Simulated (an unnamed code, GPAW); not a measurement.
# Optical response of Cd2SO (model structure)

Aim: the dielectric function of Cd2SO (model structure), and the optical constants that follow from it. The structure is a model built here, which may or may not match a known phase. It was built so: 1 of the 2 S atoms of the cell replaced by O in the P6_3mc structure of CdS. The cell is first relaxed with the unnamed code.

Program: GPAW 26.7.0. Level of theory: DFT, PBE, plane-wave PAW (GPAW data sets), scalar-relativistic, RPA, optical limit. Results are calculated unless marked as measured.

## 1. The starting structure

Symmetry: P3m1, No. 156, trigonal system. The conventional cell has a = 3.858 Å, b = 3.858 Å, c = 6.262 Å, α = 90.00°, β = 90.00°, γ = 120.00°. Nearest to Cd lie 1 O at 2.35 Å and 3 S at 2.36 Å. Cd has 1 S at 2.35 Å and 3 O at 2.36 Å nearest. S has 4 Cd at 2.35 to 2.36 Å nearest. Nearest to O lie 4 Cd at 2.35 to 2.36 Å. 1 of the 2 S atoms of the cell replaced by O in the P6_3mc structure of CdS. Farther neighbours and most contacts between anions are not listed.

Structure file:

```cif
data_structure
_symmetry_space_group_name_H-M 'P3m1'
_symmetry_Int_Tables_number 156
_cell_length_a 3.8575
_cell_length_b 3.8575
_cell_length_c 6.2622
_cell_angle_alpha 90.000
_cell_angle_beta 90.000
_cell_angle_gamma 120.000
_cell_volume 80.70
loop_
_atom_site_label
_atom_site_type_symbol
_atom_site_symmetry_multiplicity
_atom_site_Wyckoff_symbol
_atom_site_fract_x
_atom_site_fract_y
_atom_site_fract_z
_atom_site_occupancy
Cd1 Cd 1 c 0.66667 0.33333 0.50000 1
Cd2 Cd 1 b 0.33333 0.66667 0.00000 1
S1 S 1 b 0.33333 0.66667 0.37500 1
O1 O 1 c 0.66667 0.33333 0.87500 1
```

## 2. Relaxation

Spectra hang on bond lengths, so the cell is first brought to its minimum.

This step: DFT, PBE, plane-wave PAW, default files, scalar-relativistic, relaxation (unnamed code).

input.yaml reads:

```yaml
crystal:
  lattice:
    - [3.8575000028, 0.0, 0.0]
    - [-1.9287500014, 3.3406929975, 0.0]
    - [0.0, 0.0, 6.26216325]
  atoms:
    - { symbol: Cd, position: [0.6666666667, 0.3333333333, 0.5] }
    - { symbol: Cd, position: [0.3333333333, 0.6666666667, 0.0] }
    - { symbol: S, position: [0.3333333333, 0.6666666667, 0.375] }
    - { symbol: O, position: [0.6666666667, 0.3333333333, 0.875] }
kpoints:
  mp_grid: { grid: [7, 7, 4] }
scf:
  occupations: { method: fermi_dirac, width: 0.05 }
hamiltonian:
  xc: pbe
output:
  forces: true
  stress: true
relax:
  f_tol: 0.02
  max_steps: 50
  cell: {}
```

Launch:

```bash
$ dft run input.yaml --threads 1 --pin off --max-ram 4096MiB --backend cpu --events-out ev --progress --plain --runs-dir out
```

Numbers of over 12 decimals in the logs are rounded to 6 here.

Log:

```text
Engine: dft, x86_64-unknown-linux-gnu
Pseudopotentials: kind: paw
Pseudopotential: Cd, paw, valence charge 20, recommended cutoff 420 eV (normal), Cd.paw
Pseudopotential: S, paw, valence charge 6, recommended cutoff 420 eV (normal), S.paw
Pseudopotential: O, paw, valence charge 6, recommended cutoff 420 eV (normal), O.paw
Functional definition: PBE
  parameter kappa = 0.804
  parameter beta = 0.066725
  exchange = pbe_x(kappa = kappa, mu = beta*pi^2/3)
  correlation = pbe_c(beta = beta)
Crystal: 4 atoms, lattice volume = 80.699 Å³
Basis set: ecut = 420 eV, 1557 PW (Γ), exchange–correlation on 54×54×90 points (8 copies of the dense FFT grid, shifted against one another)
Bands: 32, of which v1, the nominal top of the filled ones, is band 26 counted from 1 (25 counted from 0)
Symmetry: 6 space group operations
Space group: P3m1 (ITA 156), of the structure as read, at distance tolerance 4.3e-5 Å
k-points: 28 of 196 (time reversal used)
Non-local potential: Cd, projectors of the file, l = 0: 3, l = 1: 2, l = 2: 2, l = 3: 1
Non-local potential: S, projectors of the file, l = 0: 2, l = 1: 2, l = 2: 2
Non-local potential: O, projectors of the file, l = 0: 2, l = 1: 2, l = 2: 1
PAW form: soft (Blöchl's): semilocal exchange-correlation on the pseudo side does not see the compensation charge
PAW one-centre angular grid: Cd, 590 points (default); XC on 64 Gauss nodes
PAW one-centre angular grid: S, 110 points (default); XC on 64 Gauss nodes
PAW one-centre angular grid: O, 110 points (default); XC on 64 Gauss nodes
Initial density: superposition of atomic densities (neutral atoms: chi_scale 0, normalization atom), corrected by the library's trained network
Initial wavefunctions: pseudopotential atomic-orbital guess
Functional: x = pbe(κ = 0.804, μ = 0.219515), c = pbe(β = 0.066725)
SCF iter   1: F=—  HF=-17978.408561 eV  |F-HF|=—  |Δ(HF+E_count)|=         —  Δρ=1.57e-3  dr2=1.57e-3  ethr=1.77e-3  ⟨swp⟩=6.3  Hψ=3686  notcnv=0  defer=2
preconditioner: auto → Resta (q_TF=auto, 2.536 Å⁻¹)  ε∞=5.0  [insulator: Δε(μ)=0.379 eV  Ē_g=12.335 eV  σ=0.050 eV  W_gap=0.95  n_scr=22 (ndim 8)  ℏωp=24.8 eV  f_vac=0.123  D(μ)=0.02/eV (n_scr^D=0)  ε∞_Penn≈5.0]
SCF iter   2: F=—  HF=-17978.409800 eV  |F-HF|=—  |Δ(HF+E_count)|=   1.24e-3  Δρ=8.91e-4  dr2=8.40e-4  ethr=3.03e-6  ⟨swp⟩=2.0  Hψ=1622  notcnv=0  defer=6
SCF iter   3: F=—  HF=-17978.409815 eV  |F-HF|=—  |Δ(HF+E_count)|=   1.52e-5  Δρ=5.06e-4  dr2=2.80e-4  ethr=1.62e-6  ⟨swp⟩=2.1  Hψ=1335  notcnv=0  defer=6
SCF iter   4: F=—  HF=-17978.409805 eV  |F-HF|=—  |Δ(HF+E_count)|=   9.78e-6  Δρ=1.95e-4  dr2=3.74e-5  ethr=5.38e-7  ⟨swp⟩=2.0  Hψ=1359  notcnv=0  defer=6
SCF iter   5: F=—  HF=-17978.409814 eV  |F-HF|=—  |Δ(HF+E_count)|=   8.95e-6  Δρ=8.92e-5  dr2=9.59e-6  ethr=7.18e-8  ⟨swp⟩=2.0  Hψ=1300  notcnv=0  defer=6
SCF iter   6: F=—  HF=-17978.409816 eV  |F-HF|=—  |Δ(HF+E_count)|=   1.75e-6  Δρ=3.77e-5  dr2=1.86e-6  ethr=1.84e-8  ⟨swp⟩=2.0  Hψ=1234  notcnv=0  defer=6
SCF iter   7: F=—  HF=-17978.409816 eV  |F-HF|=—  |Δ(HF+E_count)|=   4.73e-7  Δρ=9.86e-6  dr2=1.34e-7  ethr=3.57e-9  ⟨swp⟩=2.1  Hψ=1309  notcnv=0  defer=6
SCF iter   8: F=-17978.409816 eV  HF=-17978.409816 eV  |F-HF|=1.38e-8  |Δ(HF+E_count)|=   1.57e-7  Δρ=3.46e-6  dr2=1.18e-8  ethr=1.92e-10  ⟨swp⟩=4.0  Hψ=2917  notcnv=0
SCF 1 converged in 8 iterations: F = -17978.409816 eV  dr2 = 1.18e-8
  greatest PAW one-centre occupation: 1.000 electrons in one spin orbital (limit 2), on the Cd atom at site 0 (counted from 0), in its partial waves of l = 0
relax step   1: F+E_penalty+E_count = -17978.40981648 eV  Δ(F+E_penalty+E_count) = +0.000e0 eV  max|allowed force component| = 2.242e0 eV/Å  Δτ_max = 0.0000 Å  P = +5.981 GPa  Ω = 80.699 Å³  (8 SCF iters, dr2 threshold 1.00e-7 eV, accepted)
Crystal: 4 atoms, lattice volume = 82.767 Å³
Basis set: ecut = 420 eV, 1641 PW (Γ), exchange–correlation on 54×54×90 points (8 copies of the dense FFT grid, shifted against one another)
Initial density: handed on by an earlier stage of this run
Initial wavefunctions: those handed on with the density
iter 1 solved again at ethr=5.11e-4 eV; its pass at ethr=3.10e-3 eV (dr2=2.66e-1 eV) is discarded
SCF iter   1: F=—  HF=-17978.948299 eV  |F-HF|=—  |Δ(HF+E_count)|=         —  Δρ=1.85e-2  dr2=2.74e-1  ethr=5.11e-4  ⟨swp⟩=1.0  Hψ=4572  notcnv=0
preconditioner: auto → Resta (q_TF=auto, 2.525 Å⁻¹)  ε∞=5.0  [insulator: Δε(μ)=0.921 eV  Ē_g=12.255 eV  σ=0.050 eV  W_gap=0.77  n_scr=22 (ndim 8)  ℏωp=24.5 eV  f_vac=0.138  D(μ)=0.18/eV (n_scr^D=0)  ε∞_Penn≈5.0]
SCF iter   2: F=—  HF=-17978.881456 eV  |F-HF|=—  |Δ(HF+E_count)|=   6.68e-2  Δρ=8.95e-3  dr2=4.47e-2  ethr=5.11e-4  ⟨swp⟩=2.3  Hψ=1381  notcnv=0
SCF iter   3: F=—  HF=-17978.873663 eV  |F-HF|=—  |Δ(HF+E_count)|=   7.79e-3  Δρ=3.15e-3  dr2=9.44e-3  ethr=8.59e-5  ⟨swp⟩=2.1  Hψ=1674  notcnv=0  defer=49
SCF iter   4: F=—  HF=-17978.872717 eV  |F-HF|=—  |Δ(HF+E_count)|=   9.45e-4  Δρ=1.72e-3  dr2=2.61e-3  ethr=1.82e-5  ⟨swp⟩=2.0  Hψ=1432  notcnv=0  defer=49
SCF iter   5: F=—  HF=-17978.872531 eV  |F-HF|=—  |Δ(HF+E_count)|=   1.87e-4  Δρ=7.67e-4  dr2=6.12e-4  ethr=5.02e-6  ⟨swp⟩=2.1  Hψ=1348  notcnv=0  defer=49
SCF iter   6: F=—  HF=-17978.872493 eV  |F-HF|=—  |Δ(HF+E_count)|=   3.78e-5  Δρ=1.91e-4  dr2=6.81e-5  ethr=1.18e-6  ⟨swp⟩=2.0  Hψ=1454  notcnv=0  defer=49
SCF iter   7: F=—  HF=-17978.872482 eV  |F-HF|=—  |Δ(HF+E_count)|=   1.05e-5  Δρ=5.42e-5  dr2=4.36e-6  ethr=1.31e-7  ⟨swp⟩=2.6  Hψ=1320  notcnv=0  defer=49
SCF iter   8: F=-17978.872488 eV  HF=-17978.872487 eV  |F-HF|=5.19e-7  |Δ(HF+E_count)|=   4.98e-6  Δρ=1.99e-5  dr2=3.72e-7  ethr=7.69e-10  ⟨swp⟩=3.0  Hψ=3546  notcnv=0
SCF 2 converged in 8 iterations: F = -17978.872488 eV  dr2 = 3.72e-7
relax step   2: F+E_penalty+E_count = -17978.87248791 eV  Δ(F+E_penalty+E_count) = -4.627e-1 eV  max|allowed force component| = 3.377e-1 eV/Å  Δτ_max = 0.1979 Å  P = +1.810 GPa  Ω = 82.767 Å³  energy of the carried Pulay correction = -2.491e-3 eV  (8 SCF iters, dr2 threshold 4.00e-7 eV, accepted)
Crystal: 4 atoms, lattice volume = 84.483 Å³
Basis set: ecut = 420 eV, 1689 PW (Γ), exchange–correlation on 54×54×90 points (8 copies of the dense FFT grid, shifted against one another)
iter 1 solved again at ethr=1.15e-5 eV; its pass at ethr=3.10e-3 eV (dr2=5.98e-3 eV) is discarded
SCF iter   1: F=—  HF=-17978.908512 eV  |F-HF|=—  |Δ(HF+E_count)|=         —  Δρ=3.56e-3  dr2=6.07e-3  ethr=1.15e-5  ⟨swp⟩=1.9  Hψ=4416  notcnv=0
preconditioner: auto → Resta (q_TF=auto, 2.516 Å⁻¹)  ε∞=5.0  [insulator: Δε(μ)=0.714 eV  Ē_g=12.092 eV  σ=0.050 eV  W_gap=0.79  n_scr=22 (ndim 8)  ℏωp=24.2 eV  f_vac=0.140  D(μ)=0.18/eV (n_scr^D=0)  ε∞_Penn≈5.0]
SCF iter   2: F=—  HF=-17978.907289 eV  |F-HF|=—  |Δ(HF+E_count)|=   1.22e-3  Δρ=1.80e-3  dr2=1.49e-3  ethr=1.15e-5  ⟨swp⟩=2.0  Hψ=1337  notcnv=0
SCF iter   3: F=—  HF=-17978.907068 eV  |F-HF|=—  |Δ(HF+E_count)|=   2.21e-4  Δρ=3.31e-4  dr2=1.69e-4  ethr=2.87e-6  ⟨swp⟩=2.0  Hψ=1298  notcnv=0
SCF iter   4: F=—  HF=-17978.906983 eV  |F-HF|=—  |Δ(HF+E_count)|=   8.50e-5  Δρ=2.84e-4  dr2=6.41e-5  ethr=3.24e-7  ⟨swp⟩=2.1  Hψ=1359  notcnv=0
SCF iter   5: F=—  HF=-17978.906980 eV  |F-HF|=—  |Δ(HF+E_count)|=   3.74e-6  Δρ=1.55e-4  dr2=2.15e-5  ethr=1.23e-7  ⟨swp⟩=2.0  Hψ=1395  notcnv=0
SCF iter   6: F=—  HF=-17978.906979 eV  |F-HF|=—  |Δ(HF+E_count)|=   9.91e-7  Δρ=3.95e-5  dr2=1.34e-6  ethr=4.13e-8  ⟨swp⟩=2.0  Hψ=1382  notcnv=0
SCF iter   7: F=-17978.906980 eV  HF=-17978.906980 eV  |F-HF|=2.38e-7  |Δ(HF+E_count)|=   1.22e-6  Δρ=1.10e-5  dr2=1.37e-7  ethr=7.69e-10  ⟨swp⟩=4.0  Hψ=2931  notcnv=0
SCF 3 converged in 7 iterations: F = -17978.906980 eV  dr2 = 1.37e-7
relax step   3: F+E_penalty+E_count = -17978.90698000 eV  Δ(F+E_penalty+E_count) = -3.449e-2 eV  max|allowed force component| = 2.996e-2 eV/Å  Δτ_max = 0.0448 Å  P = +0.148 GPa  Ω = 84.483 Å³  energy of the carried Pulay correction = -4.509e-3 eV  (7 SCF iters, dr2 threshold 4.00e-7 eV, accepted)
[...]
relax step   4: F+E_penalty+E_count = -17978.91037741 eV  Δ(F+E_penalty+E_count) = -3.397e-3 eV  max|allowed force component| = 3.868e-2 eV/Å  Δτ_max = 0.0182 Å  P = +0.262 GPa  Ω = 84.234 Å³  energy of the carried Pulay correction = -4.219e-3 eV  (7 SCF iters, dr2 threshold 4.00e-7 eV, accepted)
[...]
relax step   5: F+E_penalty+E_count = -17978.91053414 eV  Δ(F+E_penalty+E_count) = -1.567e-4 eV  max|allowed force component| = 4.372e-3 eV/Å  Δτ_max = 0.0036 Å  P = +0.026 GPa  Ω = 84.545 Å³  energy of the carried Pulay correction = -4.582e-3 eV  (5 SCF iters, dr2 threshold 3.14e-7 eV, accepted)
[...]
relax step   6: F+E_penalty+E_count = -17978.91050319 eV  Δ(F+E_penalty+E_count) = +3.095e-5 eV  max|allowed force component| = 9.410e-4 eV/Å  Δτ_max = 0.0007 Å  P = +0.001 GPa  Ω = 84.586 Å³  energy of the carried Pulay correction = -4.629e-3 eV  (5 SCF iters, dr2 threshold 6.85e-9 eV, accepted)
[...]
relax step   7: F+E_penalty+E_count = -17978.91605448 eV  Δ(F+E_penalty+E_count) = -5.551e-3 eV  max|allowed force component| = 9.528e-4 eV/Å  Δτ_max = 0.0000 Å  P = +0.080 GPa  Ω = 84.586 Å³  stress off target by 1.00e-1 GPa  SCF on the basis re-selected at this cell (its energy is not comparable with the rows above)  (7 SCF iters)
[...]
relax step   8: F+E_penalty+E_count = -17978.91596997 eV  Δ(F+E_penalty+E_count) = +8.452e-5 eV  max|allowed force component| = 1.838e-3 eV/Å  Δτ_max = 0.0008 Å  P = +0.004 GPa  Ω = 84.681 Å³  energy of the carried Pulay correction = -1.114e-4 eV  (5 SCF iters, dr2 threshold 2.50e-8 eV, accepted)
iter 1 solved again at ethr=2.01e-7 eV; its pass at ethr=3.10e-3 eV (dr2=1.04e-4 eV) is discarded
SCF iter   1: F=—  HF=-17978.916194 eV  |F-HF|=—  |Δ(HF+E_count)|=         —  Δρ=7.85e-6  dr2=1.63e-8  ethr=2.01e-7  ⟨swp⟩=3.0  Hψ=5832  notcnv=0
eigensolver tolerance schedule: the retry pair's looser diagonalisation over-reported the residual by 6390.42 of it (diagonalisation noise at 0.71 of the residual, at the tolerance the schedule requests for it); recorded, not acted on — ethr = c·dr2/N_el stays at c = 1.0e-1
preconditioner: auto → Resta (q_TF=auto, 2.515 Å⁻¹)  ε∞=5.0  [insulator: Δε(μ)=0.625 eV  Ē_g=12.081 eV  σ=0.050 eV  W_gap=0.80  n_scr=22 (ndim 8)  ℏωp=24.2 eV  f_vac=0.134  D(μ)=0.18/eV (n_scr^D=0)  ε∞_Penn≈5.0]
SCF iter   2: F=—  HF=-17978.916080 eV  |F-HF|=—  |Δ(HF+E_count)|=   1.15e-4  Δρ=4.51e-6  dr2=1.24e-8  ethr=3.14e-11  ⟨swp⟩=3.0  Hψ=2028  notcnv=0
SCF iter   3: F=—  HF=-17978.916080 eV  |F-HF|=—  |Δ(HF+E_count)|=   2.26e-9  Δρ=2.54e-6  dr2=2.55e-9  ethr=2.38e-11  ⟨swp⟩=2.0  Hψ=1072  notcnv=0
SCF iter   4: F=—  HF=-17978.916080 eV  |F-HF|=—  |Δ(HF+E_count)|=   3.55e-9  Δρ=6.69e-7  dr2=6.03e-10  ethr=4.91e-12  ⟨swp⟩=2.0  Hψ=1379  notcnv=0
SCF iter   5: F=—  HF=-17978.916080 eV  |F-HF|=—  |Δ(HF+E_count)|=  6.66e-10  Δρ=4.66e-7  dr2=1.66e-10  ethr=1.16e-12  ⟨swp⟩=2.0  Hψ=1382  notcnv=0
SCF iter   6: F=-17978.916080 eV  HF=-17978.916080 eV  |F-HF|=1.09e-11  |Δ(HF+E_count)|=  2.04e-10  Δρ=1.39e-7  dr2=1.00e-11  ethr=1.00e-12  ⟨swp⟩=3.0  Hψ=3204  notcnv=0
SCF 9 converged in 6 iterations: F = -17978.916080 eV  dr2 = 1.00e-11
relax step   9: F+E_penalty+E_count = -17978.91607978 eV  Δ(F+E_penalty+E_count) = -1.098e-4 eV  max|allowed force component| = 1.831e-3 eV/Å  Δτ_max = 0.0000 Å  P = +0.005 GPa  Ω = 84.681 Å³  stress off target by 8.04e-3 GPa  SCF on the basis re-selected at this cell (its energy is not comparable with the rows above)  (6 SCF iters)
basis re-selected at this cell: Δ(F+E_penalty+E_count) = -1.098e-4 eV, ΔP = +0.001 GPa vs the last step (what re-selecting the basis moved, of the pressure what is left beyond the Pulay correction that the steps carried, after the strain that the cell walked since its last selection, with what the two solves' SCF thresholds leave and, on support functions, any second-order correction that the steps lacked; it is no m [...]
SCF converged after 6 iterations
Free energy (F): -17978.916080 eV
Harris-Foulkes:  -17978.916080 eV  (|F-HF|=1.09e-11)
Internal energy: -17978.914381 eV  (E = F + TS)
E sigma→0 (E₀):  -17978.915230 eV
Entropy (-TS):   -0.001699 eV (-0.425 meV/atom)
Fermi energy:    7.675672 eV
--- Per-component energies (eV) ---
  E_band       = -985.628901
  E_kinetic    = 1288.623018
  E_local      = -7994.058229  (includes V_loc(G=0)·N_el)
  E_nonlocal   = 145.340943
  E_hartree    = 3660.064456
  E_xc         = -522.970147
  E_vxc        = -622.895326  (∫ρ·V_xc dr)
  E_paw        = -8925.989737  (= ΣΔE_a)
  E_vpaw       = -1122.770726  (= ΣTr[D̂ρ^β])
  E_aug_tail   = 0.002384  (compensation charges beyond the density's cutoff)
  E_ewald      = -5629.927068
  E_smearing   = -0.001699  (= −TS)
  E_closure    = -0.000000  (closes the sum)
  Σ components = -17978.916080   (vs F -17978.916080, Δ=0.00e0)
--- Forces (eV/Å), atoms counted from 1 ---
  atom   1  Cd     0.00000000    -0.00000000     0.00001941
  atom   2  Cd     0.00000000     0.00000000    -0.00183111
  atom   3  S      0.00000000    -0.00000000     0.00053211
  atom   4  O      0.00000000    -0.00000000     0.00127891
  max |Σ_I F_I| component: 6.82e-7 eV/Å
--- Stress (GPa, compression-positive) ---
        0.002796       0.000000       0.000000
        0.000000       0.002796      -0.000000
        0.000000      -0.000000       0.008036
  P = ⅓ Tr σ = 0.0045 GPa (0.045 kbar)
--- Relaxed structure (7 steps of the walk, 7 accepted, 2 SCFs on fresh bases) ---
  F+E_penalty+E_count = -17978.91607978 eV   max|allowed force component| = 1.831e-3 eV/Å   (the final SCF, on the basis selected at the relaxed cell)
  cell:  # Å, volume = 84.6815 Å³
    - [3.905139, 0, 2.2762343811126742e-17]
    - [-1.952570, 3.381950, -1.1381171905563383e-17]
    - [3.6951785559283425e-17, 0, 6.411871]
  atoms:
    - { symbol: Cd, position: [0.666667, 0.333333, 0.534577] }
    - { symbol: Cd, position: [0.333333, 0.666667, -0.031137] }
    - { symbol: S, position: [0.333333, 0.666667, 0.367669] }
    - { symbol: O, position: [0.666667, 0.333333, 0.878891] }
```

Run time: 32 s. Hardware: 1 thread of Intel Xeon Platinum 8488C (Sapphire Rapids), shared host; peak memory 0.42 GiB.

The steps of the relaxation:

| step | energy less that of the first step (eV) | largest force component (eV/Å) | pressure (GPa) | volume (Å³) |
| --- | --- | --- | --- | --- |
| 1 | 0.0000 | 2.2421 | 5.98 | 80.70 |
| 2 | -0.4627 | 0.3377 | 1.81 | 82.77 |
| 3 | -0.4972 | 0.0300 | 0.15 | 84.48 |
| 4 | -0.5006 | 0.0387 | 0.26 | 84.23 |
| 5 | -0.5007 | 0.0044 | 0.03 | 84.55 |
| 6 | -0.5007 | 0.0009 | 0.00 | 84.59 |
| 7* | -0.5062 | 0.0010 | 0.08 | 84.59 |
| 8 | -0.5062 | 0.0018 | 0.00 | 84.68 |
| 9* | -0.5063 | 0.0018 | 0.00 | 84.68 |

Relaxation steps marked * repeat the geometry before them on a plane-wave basis chosen anew for their cell, so energy and pressure can jump there.

Forces are held to the 6 operations that the run works with; a distortion that breaks them can't arise in this run.

```
conventional cell, symmetrised  before  after  change
                         a (Å)   3.858  3.905  +1.2 %
                         b (Å)   3.858  3.905  +1.2 %
                         c (Å)   6.262  6.412  +2.4 %
              volume (Å³/atom)   20.17  21.17  +4.9 %
```

The atoms that moved most (Å, as changes of fractional coordinates times the final cell):

```
atom     dx     dy      dz  length
 Cd1  0.000  0.000   0.222   0.222
 Cd2  0.000  0.000  -0.200   0.200
  S3  0.000  0.000  -0.047   0.047
  O4  0.000  0.000   0.025   0.025
```

Final coordinates:

```
Cd S O
1.0
     3.90514    0.00000    0.00000
    -1.95257    3.38195    0.00000
     0.00000    0.00000    6.41187
Cd S O
2 1 1
Direct
  0.66667 0.33333 0.53458
  0.33333 0.66667 0.96886
  0.33333 0.66667 0.36767
  0.66667 0.33333 0.87889
```

The relaxation ends with a largest force component of 0.0018 eV/Å and a pressure of 0.00 GPa.

[end of part 1 of 3]

[Machine, clock and banner lines and Python warnings are left out of the logs.]

[Logs are printed without paths, hosts, clocks, repeated set-up lines and the standing remarks that a program may print on its own settings, such as how far it seeks lower states.]

[Hosts, paths, dates, database ids (printed as entryN), source tags and the programs' standing remarks are cut or masked in the printed files.]
